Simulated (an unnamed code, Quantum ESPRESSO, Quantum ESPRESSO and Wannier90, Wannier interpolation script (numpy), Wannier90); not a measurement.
# 1T WS2 monolayer: spin Hall conductivity from Wannier functions

How well does 1T WS2 monolayer turn a charge current into a spin current?

Calculated with Quantum ESPRESSO and Wannier90; PBE, plane waves, spinors with spin–orbit coupling; Wannier interpolation.

### 1. Set-up

The cell holds 3 atoms: 1 W and 2 S. Cell: a = 3.663 Å, b = 3.663 Å, c = 16.080 Å, α = 90.0°, β = 90.0°, γ = 120.0°. own sheet built from covalent radii, 13 A of vacuum; start for a relaxation. Vacuum lies along c.

 

### 2. Coarse relaxation

The built sheet is only a guess, so atoms and in-plane cell are relaxed first, cheaply: no spin–orbit coupling and a coarse mesh. The height of the cell is held.

input.yaml

```yaml
crystal:
  lattice:
    - [3.66324, 0.0, 0.0]
    - [-1.83162, 3.172459, 0.0]
    - [0.0, 0.0, 16.08]
  atoms:
    - { symbol: W, position: [0.0, 0.0, 0.5] }
    - { symbol: S, position: [0.33333333, 0.66666667, 0.59580923] }
    - { symbol: S, position: [0.66666667, 0.33333333, 0.40419077] }
kpoints:
  mp_grid: { grid: [5, 5, 1] }
scf:
  occupations: { method: fermi_dirac, width: 0.05 }
  max_iter: 100
hamiltonian:
  xc: pbe
relax:
  adjacent_minimum: "off"
  f_tol: 0.05
  max_steps: 40
  cell: { fix: [c, alpha, beta] }
```

On the command line:

```
$ dft run input.yaml --threads 4 --pin off --max-ram 10240MiB --backend cpu --events-out ev --progress --plain --runs-dir out
```

Numbers of over 12 decimals in the logs are rounded to 6 here.

Log:

```text
Engine: dft, x86_64-unknown-linux-gnu
Pseudopotentials: kind: paw
Pseudopotential: W, paw, valence charge 14, recommended cutoff 420 eV (normal), W.paw
Pseudopotential: S, paw, valence charge 6, recommended cutoff 420 eV (normal), S.paw
Functional definition: PBE
  parameter kappa = 0.804
  parameter beta = 0.066725
  exchange = pbe_x(kappa = kappa, mu = beta*pi^2/3)
[...]
F+E_penalty+E_count = -12190.51633389 eV   max|allowed force component| = 2.776e-3 eV/Å   (the final SCF, on the basis selected at the relaxed cell)
  cell:  # Å, volume = 146.3690 Å³
    - [3.242023, 0, 0]
    - [-1.621012, 2.807675, 0]
    - [0, 0, 16.08]
  atoms:
    - { symbol: W, position: [0, 0, 0.500000] }
    - { symbol: S, position: [0.333333, 0.666667, 0.596476] }
    - { symbol: S, position: [0.666667, 0.333333, 0.403524] }
[key lines of the parts left out:]
SCF converged after 7 iterations
Free energy (F): -12190.516334 eV
Fermi energy:    0.942890 eV
P = ⅓ Tr σ = -0.0066 GPa (-0.066 kbar)
```

It took 15 s on 4 threads of Intel Xeon at 2.70GHz, shared host; peak memory 0.45 GiB; 15 s of CPU time.

Step by step:

```csv
step,energy less that of the first step (eV),largest force component (eV/Å),pressure (GPa),volume (Å³)
1,0.0000,2.1467,-7.47,186.87
2,-0.8336,0.6686,-1.55,174.22
3,-1.1964,0.3438,-0.55,157.34
4,-1.2822,0.0361,0.13,145.07
5,-1.2834,0.0078,-0.04,146.76
6,-1.2836,0.0033,0.00,146.37
7*,-1.2822,0.0028,-0.01,146.37
```

Relaxation steps marked * repeat the geometry before them on a plane-wave basis chosen anew for their cell, so energy and pressure can jump there.

Forces are held to the 12 operations that the run works with; a distortion that breaks them can't arise in this run.

```csv
cell as run,before,after,change
a (Å),3.663,3.242,-11.5 %
b (Å),3.663,3.242,-11.5 %
```

The atoms that moved most (Å, along periodic axes as changes of fractional coordinates times the final cell, across vacuum about the mean position):

```csv
atom,dx,dy,dz,length
S2,0.000,0.000,0.011,0.011
S3,0.000,0.000,-0.011,0.011
```

Final coordinates:

```cif
data_structure
_symmetry_space_group_name_H-M 'P 1'
_symmetry_Int_Tables_number 1
_cell_length_a 3.2420
_cell_length_b 3.2420
_cell_length_c 16.0800
_cell_angle_alpha 90.000
_cell_angle_beta 90.000
_cell_angle_gamma 120.000
_cell_volume 146.37
loop_
_atom_site_label
_atom_site_type_symbol
_atom_site_fract_x
_atom_site_fract_y
_atom_site_fract_z
_atom_site_occupancy
W1 W 0.00000 0.00000 0.50000 1
S2 S 0.33333 0.66667 0.59648 1
S3 S 0.66667 0.33333 0.40352 1
```

### 3. Relaxation

A finer mesh and a tighter force limit carry the relaxation on; a new start also renews the basis for the changed cell.

input.yaml

```yaml
crystal:
  lattice:
    - [3.2420234256, 0.0, 0.0]
    - [-1.6210117128, 2.8076746462, 0.0]
    - [0.0, 0.0, 16.08]
  atoms:
    - { symbol: W, position: [0.0, 0.0, 0.5] }
    - { symbol: S, position: [0.3333333333, 0.6666666667, 0.5964760051] }
    - { symbol: S, position: [0.6666666667, 0.3333333333, 0.4035239949] }
kpoints:
  mp_grid: { grid: [8, 8, 1] }
scf:
  occupations: { method: fermi_dirac, width: 0.05 }
  max_iter: 100
hamiltonian:
  xc: pbe
relax:
  adjacent_minimum: "off"
  f_tol: 0.01
  max_steps: 60
  cell: { fix: [c, alpha, beta] }
```

Log:

```text
[...]
Crystal: 3 atoms, lattice volume = 146.369 Å³
Basis set: ecut = 420 eV, 2921 PW (Γ), exchange–correlation on 48×48×216 points (8 copies of the dense FFT grid, shifted against one another)
Bands: 17, of which v1, the nominal top of the filled ones, is band 13 counted from 1 (12 counted from 0)
Symmetry: 12 space group operations
[...]
k-points: 10 of 64
[...]
0.000000      -0.000000       0.008738
  P = ⅓ Tr σ = 0.0065 GPa (0.065 kbar)
--- Relaxed structure (3 steps of the walk, 3 accepted, 1 SCFs on fresh bases) ---
[...]
cell:  # Å, volume = 143.6979 Å³
    - [3.212305, 0.0, 0]
    - [-1.606153, 2.781938, 0]
    - [0, 0, 16.08]
  atoms:
    - { symbol: W, position: [0, 0, 0.5] }
    - { symbol: S, position: [0.333333, 0.666667, 0.597977] }
    - { symbol: S, position: [0.666667, 0.333333, 0.402023] }
[key lines of the parts left out:]
SCF converged after 5 iterations
Free energy (F): -12190.531012 eV
Fermi energy:    1.412396 eV
```

The job ended after 3.6 s (4 threads; peak memory 0.43 GiB; 10 s of CPU time).

Relaxation path:

```csv
step,energy less that of the first step (eV),largest force component (eV/Å),pressure (GPa),volume (Å³)
1,0.0000,0.1187,-0.06,146.37
2,-0.0055,0.0391,-0.07,143.48
3,-0.0056,0.0023,0.01,143.70
4*,-0.0054,0.0025,0.01,143.70
```

Relaxation steps marked * repeat the geometry before them on a plane-wave basis chosen anew for their cell, so energy and pressure can jump there.

Forces are held to the 12 operations that the run works with; a distortion that breaks them can't arise in this run.

```csv
cell as run,before,after,change
a (Å),3.242,3.212,-0.9 %
b (Å),3.242,3.212,-0.9 %
```

The atoms that moved most (Å, along periodic axes as changes of fractional coordinates times the final cell, across vacuum about the mean position):

```csv
atom,dx,dy,dz,length
S2,0.000,0.000,0.024,0.024
S3,0.000,0.000,-0.024,0.024
```

Final coordinates:

```cif
data_structure
_symmetry_space_group_name_H-M 'P 1'
_symmetry_Int_Tables_number 1
_cell_length_a 3.2123
_cell_length_b 3.2123
_cell_length_c 16.0800
_cell_angle_alpha 90.000
_cell_angle_beta 90.000
_cell_angle_gamma 120.000
_cell_volume 143.70
loop_
_atom_site_label
_atom_site_type_symbol
_atom_site_fract_x
_atom_site_fract_y
_atom_site_fract_z
_atom_site_occupancy
W1 W 0.00000 0.00000 0.50000 1
S2 S 0.33333 0.66667 0.59798 1
S3 S 0.66667 0.33333 0.40202 1
```

The relaxations use PAW potentials, the runs below norm-conserving ones.

### 4. The state with spin–orbit coupling

Without spin–orbit coupling the spin Hall conductivity of a non-magnetic crystal vanishes, so the run uses two-component states. It also sets the energy scale for the windows of the Wannier step.

scf.in

```
&control
  calculation = 'scf', prefix = 'w', outdir = './tmp', pseudo_dir = './pseudo'
/
&system
  ibrav = 0, nat = 3, ntyp = 2
  ecutwfc = 63
  occupations = 'smearing', smearing = 'fd', degauss = 0.003675
  nbnd = 39
  noncolin = .true., lspinorb = .true.
/
&electrons
  conv_thr = 1e-09, mixing_beta = 0.4, mixing_mode = 'TF', electron_maxstep = 100
/
CELL_PARAMETERS angstrom
 3.21230538 0.00000000 0.00000000
 -1.60615269 2.78193806 -0.00000000
 0.00000000 -0.00000000 16.08000000
ATOMIC_SPECIES
 W 1.0 W.upf
 S 1.0 S.upf
ATOMIC_POSITIONS crystal
 W 0.00000000 0.00000000 0.50000000
 S 0.33333333 0.66666667 0.59797732
 S 0.66666667 0.33333333 0.40202268
K_POINTS automatic
 10 10 1 0 0 0
```

On the command line:

```
$ OMP_NUM_THREADS=1 mpirun -n 4 pw.x -nk 4 -in scf.in > scf.out
```

Log:

```text
[excerpt: banner, timings and solver notes left out]
Program PWSCF v.7.5 starts
     bravais-lattice index     =            0
     lattice parameter (alat)  =       6.0704  a.u.
     unit-cell volume          =     969.7213 (a.u.)^3
     number of atoms/cell      =            3
     number of atomic types    =            2
     number of electrons       =        26.00
     number of Kohn-Sham states=           39
     kinetic-energy cutoff     =      63.0000  Ry
     charge density cutoff     =     252.0000  Ry
     scf convergence threshold =      1.0E-09
     mixing beta               =       0.4000
     number of iterations used =            8  TF        mixing
     Exchange-correlation= PBE
                           (   1   4   3   4   0   0   0)
     Non magnetic calculation with spin-orbit
     celldm(1)=   6.070377  celldm(2)=   0.000000  celldm(3)=   0.000000
     celldm(4)=   0.000000  celldm(5)=   0.000000  celldm(6)=   0.000000
     crystal axes: (cart. coord. in units of alat)
               a(1) = (   1.000000   0.000000   0.000000 )
               a(2) = (  -0.500000   0.866025  -0.000000 )
               a(3) = (   0.000000  -0.000000   5.005751 )
     reciprocal axes: (cart. coord. in units 2 pi/alat)
               b(1) = (  1.000000  0.577350  0.000000 )
               b(2) = ( -0.000000  1.154701  0.000000 )
               b(3) = ( -0.000000  0.000000  0.199770 )
     PseudoPot. # 1 for W  read from file:
     ./pseudo/W.upf
     Pseudo is Norm-conserving + core correction, Zval = 14.0
     Generated using ONCVPSP code by D. R. Hamann
     PseudoPot. # 2 for S  read from file:
     ./pseudo/S.upf
     Pseudo is Norm-conserving + core correction, Zval =  6.0
     Generated using ONCVPSP code by D. R. Hamann
     atomic species   valence    mass     pseudopotential
     W                14.00     1.00000     W ( 1.00)
     S                 6.00     1.00000     S ( 1.00)
     12 Sym. Ops., with inversion, found
   Cartesian axes
     site n.     atom                  positions (alat units)
         1        W      tau(   1) = (   0.0000000   0.0000000   2.5028754  )
         2        S      tau(   2) = (  -0.0000000   0.5773503   2.9933254  )
         3        S      tau(   3) = (   0.5000000   0.2886751   2.0124253  )
     number of k points=    14  Fermi-Dirac smearing, width (Ry)=  0.0037
                       cart. coord. in units 2pi/alat
        k(    1) = (   0.0000000   0.0000000   0.0000000), wk =   0.0100000
[... cut ...]
   -12.4406 -12.4406 -12.1452 -12.1452  -4.5030  -4.5030  -4.4395  -4.4395
    -3.6980  -3.6980  -2.8644  -2.8644  -2.5679  -2.5679  -1.3800  -1.3800
     0.9226   0.9226   1.4299   1.4299   3.2509   3.2509   3.8316   3.8316
     5.5872   5.5872   7.7652   7.7653   7.9133   7.9134   8.2072
          k = 0.2000 0.4619 0.0000 (  8174 PWs)   bands (ev):
   -73.4098 -73.4098 -44.8615 -44.8615 -35.2419 -35.2419 -35.0347 -35.0347
   -12.0826 -12.0826 -11.8210 -11.8210  -5.2310  -5.2310  -4.4810  -4.4810
    -3.3541  -3.3541  -3.0770  -3.0770  -2.9227  -2.9227  -1.9287  -1.9287
     0.9984   0.9984   1.9250   1.9250   3.4161   3.4161   4.0152   4.0152
     5.9592   5.9592   7.3913   7.3913   8.0164   8.0165   8.6973
          k = 0.2000 0.5774 0.0000 (  8180 PWs)   bands (ev):
   -73.4086 -73.4086 -44.8660 -44.8660 -35.2589 -35.2589 -35.0379 -35.0379
   -12.0225 -12.0225 -11.5853 -11.5853  -5.5684  -5.5684  -4.4194  -4.4194
    -3.5514  -3.5514  -3.0266  -3.0266  -2.9167  -2.9167  -2.0584  -2.0584
     0.8905   0.8905   2.5475   2.5475   3.0389   3.0389   4.3661   4.3661
     5.6449   5.6449   7.3741   7.3741   7.6948   7.6948   9.4821
          k = 0.3000 0.5196 0.0000 (  8174 PWs)   bands (ev):
   -73.4082 -73.4082 -44.8677 -44.8677 -35.2577 -35.2577 -35.0475 -35.0475
   -11.8396 -11.8396 -11.6804 -11.6804  -5.0382  -5.0382  -4.5743  -4.5743
    -4.0918  -4.0918  -3.0654  -3.0654  -2.7728  -2.7728  -2.4263  -2.4263
     1.6702   1.6702   1.8745   1.8745   2.7958   2.7958   4.4934   4.4934
     5.5561   5.5561   7.1525   7.1525   8.8574   8.8574   9.2202
     the Fermi energy is     1.3632 ev
!    total energy              =    -196.26120818 Ry
     estimated scf accuracy    <          6.3E-10 Ry
     smearing contrib. (-TS)   =      -0.00062608 Ry
     internal energy E=F+TS    =    -196.26058209 Ry
     The total energy is F=E-TS. E is the sum of the following terms:
     one-electron contribution =    -777.76467652 Ry
     hartree contribution      =     389.35271720 Ry
     xc contribution           =     -45.93314504 Ry
     ewald contribution        =     238.08452226 Ry
     convergence has been achieved in  21 iterations
     XML data file, charge density, pseudopotentials, collected wavefunctions
     Called by init_run:
     Called by electrons:
     Called by c_bands:
     Called by *egterg:
     Called by h_psi:
     General routines
     Parallel routines
=------------------------------------------------------------------------------=
   JOB DONE.
=------------------------------------------------------------------------------=
=------------------------------------------------------------------------------=
   JOB DONE.
=------------------------------------------------------------------------------=
```

Numbers from this step:

* Fermi energy: 1.363 eV

The run, held to time reversal, converged; its Fermi energy lies at 1.36 eV on this program's zero.

### 5. States along a path

A path that lies mostly off the mesh serves as the test of the interpolation.

bands.in

```
&control
  calculation = 'bands', prefix = 'w', outdir = './tmp', pseudo_dir = './pseudo', verbosity = 'low'
/
&system
  ibrav = 0, nat = 3, ntyp = 2
  ecutwfc = 63
  occupations = 'smearing', smearing = 'fd', degauss = 0.003675
  nbnd = 39
  noncolin = .true., lspinorb = .true.
/
&electrons
  conv_thr = 1e-09, mixing_beta = 0.4, mixing_mode = 'TF', electron_maxstep = 100, diago_full_acc = .true.
/
CELL_PARAMETERS angstrom
 3.21230538 0.00000000 0.00000000
 -1.60615269 2.78193806 -0.00000000
 0.00000000 -0.00000000 16.08000000
ATOMIC_SPECIES
 W 1.0 W.upf
 S 1.0 S.upf
ATOMIC_POSITIONS crystal
 W 0.00000000 0.00000000 0.50000000
 S 0.33333333 0.66666667 0.59797732
 S 0.66666667 0.33333333 0.40202268
K_POINTS crystal_b
4
 0.00000000 0.00000000 0.00000000 10
 0.50000000 -0.00000000 0.00000000 10
 0.33333333 0.33333333 0.00000000 10
 0.00000000 0.00000000 0.00000000 10
```

On the command line:

```
$ OMP_NUM_THREADS=1 mpirun -n 4 pw.x -nk 4 -in bands.in > bands.out
```

Log:

```text
[excerpt: banner, timings and solver notes left out]
[banner, memory and clock lines left out]
     bravais-lattice index     =            0
     lattice parameter (alat)  =       6.0704  a.u.
     unit-cell volume          =     969.7213 (a.u.)^3
     number of atoms/cell      =            3
     number of atomic types    =            2
     number of electrons       =        26.00
     number of Kohn-Sham states=           39
     kinetic-energy cutoff     =      63.0000  Ry
     charge density cutoff     =     252.0000  Ry
     Exchange-correlation= PBE
[...]
4.7399   4.7399   5.6793   5.6793   6.0175   6.0175   7.0090
          k = 0.0000 0.0000 0.0000 (  8255 PWs)   bands (ev):
   -73.4244 -73.4244 -44.8032 -44.8032 -35.0190 -35.0190 -34.9882 -34.9882
   -14.0539 -14.0539 -12.5668 -12.5668  -5.6953  -5.6953  -2.9083  -2.9083
    -2.7365  -2.7365  -1.8532  -1.8532   0.3087   0.3087   0.5798   0.5798
     0.7227   0.7227   0.7909   0.7909   0.8520   0.8520   4.7594   4.7594
     4.7784   4.7784   5.5862   5.5862   5.9325   5.9325   6.8901
     XML data file, pseudopotentials, collected wavefunctions
```

### 6. States on the Wannier mesh

This interface needs every point of a uniform mesh, without symmetry, and many empty states for the outer window.

nscf.in

```
&control
  calculation = 'nscf', prefix = 'w', outdir = './tmp', pseudo_dir = './pseudo', verbosity = 'low'
/
&system
  ibrav = 0, nat = 3, ntyp = 2
  ecutwfc = 63
  occupations = 'smearing', smearing = 'fd', degauss = 0.003675
  nbnd = 102
  noncolin = .true., lspinorb = .true.
  nosym = .true., noinv = .true.
/
&electrons
  conv_thr = 1e-09, mixing_beta = 0.4, mixing_mode = 'TF', electron_maxstep = 100, diago_full_acc = .true.
/
CELL_PARAMETERS angstrom
 3.21230538 0.00000000 0.00000000
 -1.60615269 2.78193806 -0.00000000
 0.00000000 -0.00000000 16.08000000
ATOMIC_SPECIES
 W 1.0 W.upf
 S 1.0 S.upf
ATOMIC_POSITIONS crystal
 W 0.00000000 0.00000000 0.50000000
 S 0.33333333 0.66666667 0.59797732
 S 0.66666667 0.33333333 0.40202268
K_POINTS crystal
25
 0.0000000000 0.0000000000 0.0000000000 0.04000000
 0.0000000000 0.2000000000 0.0000000000 0.04000000
 0.0000000000 0.4000000000 0.0000000000 0.04000000
 ... (the rest of the uniform mesh)
```

On the command line:

```
$ OMP_NUM_THREADS=1 mpirun -n 4 pw.x -nk 4 -in nscf.in > nscf.out
```

Log:

```text
[excerpt: banner, timings and solver notes left out]
[banner, memory and clock lines left out]
     bravais-lattice index     =            0
     lattice parameter (alat)  =       6.0704  a.u.
     unit-cell volume          =     969.7213 (a.u.)^3
     number of atoms/cell      =            3
     number of atomic types    =            2
     number of electrons       =        26.00
     number of Kohn-Sham states=          102
     kinetic-energy cutoff     =      63.0000  Ry
     charge density cutoff     =     252.0000  Ry
[...]
15.9893  15.9893  16.2075  16.2075  16.6155  16.6155  16.7574  16.7574
    17.0010  17.0010  17.2625  17.2625  17.8280  17.8280  18.4425  18.4425
    19.3194  19.3194  19.5090  19.5090  20.3830  20.3830  20.7129  20.7129
    20.9600  20.9600  21.3748  21.3748  21.5797  21.5797  22.1965  22.1965
    22.3050  22.3050  23.8288  23.8288  23.8665  23.8665
     the Fermi energy is     0.9913 ev
     (compare with:     1.3632 eV, computed in scf)
     XML data file, pseudopotentials, collected wavefunctions
```

### 7. The interface to Wannier90

Overlaps between neighbouring points give spreads and the position operator; the spin matrices serve the spin current.

pw2wan.in

```
&inputpp
  outdir = './tmp', prefix = 'w', seedname = 'w'
  write_mmn = .true., write_amn = .true., write_spn = .true., spn_formatted = .true.
/
```

On the command line:

```
$ OMP_NUM_THREADS=1 mpirun -n 4 pw2wannier90.x -in pw2wan.in > pw2wannier90.out
```

Log:

```text
[excerpt: banner, timings and solver notes left out]
[banner, memory and clock lines left out]
     Reading nscf_save data
     ./tmp/w.save/
     IMPORTANT: XC functional enforced from input :
     Exchange-correlation= PBE
                           (   1   4   3   4   0   0   0)
     Any further DFT definition will be discarded
     Please, verify this is what you really want
     Reading collected, re-writing distributed wavefunctions
      Spin CASE ( non-collinear )
  Wannier mode is: standalone
  -----------------
  *** Reading nnkp
  -----------------
[...]
0.000000    0.000000    2.502875  2  1  1    1.000000
[... cut ...]
  *** Compute  A projections
  Number of local k points =       25
  AMN calculated
  ---------------
  *** Compute  M
  ---------------
  Number of local k points =       25
  MMN calculated
  ------------------
  *** Compute  Spin
  ------------------
  Number of local k points =       25
  SPIN calculated
  *** Orbital terms are not computed
  *** SHC terms are not computed
  ----------------
  *** Write bands
  ----------------
  *** Plot info is not printed
  *** Parity info is not printed
  ------------
  *** Stop pp
  ------------
     Internal routines:
     Internal routines:
```

[end of part 1 of 3]

[Logs and program files are shortened in this print: banners, set-up blocks, solver, clock and traceback lines can be left out without a mark of their own.]

[Logs are printed without paths, hosts, clocks, repeated set-up lines and the standing remarks that a program may print on its own settings, such as how far it seeks lower states.]

[Hosts, paths, dates, database ids (printed as entryN), source tags and the programs' standing remarks are cut or masked in the printed files.]

[Where a cell is said to come from a database of computed structures, the database is the Materials Project.]

[Lattice constants of own cells that a recipe calls measured were typed without a cited source.]
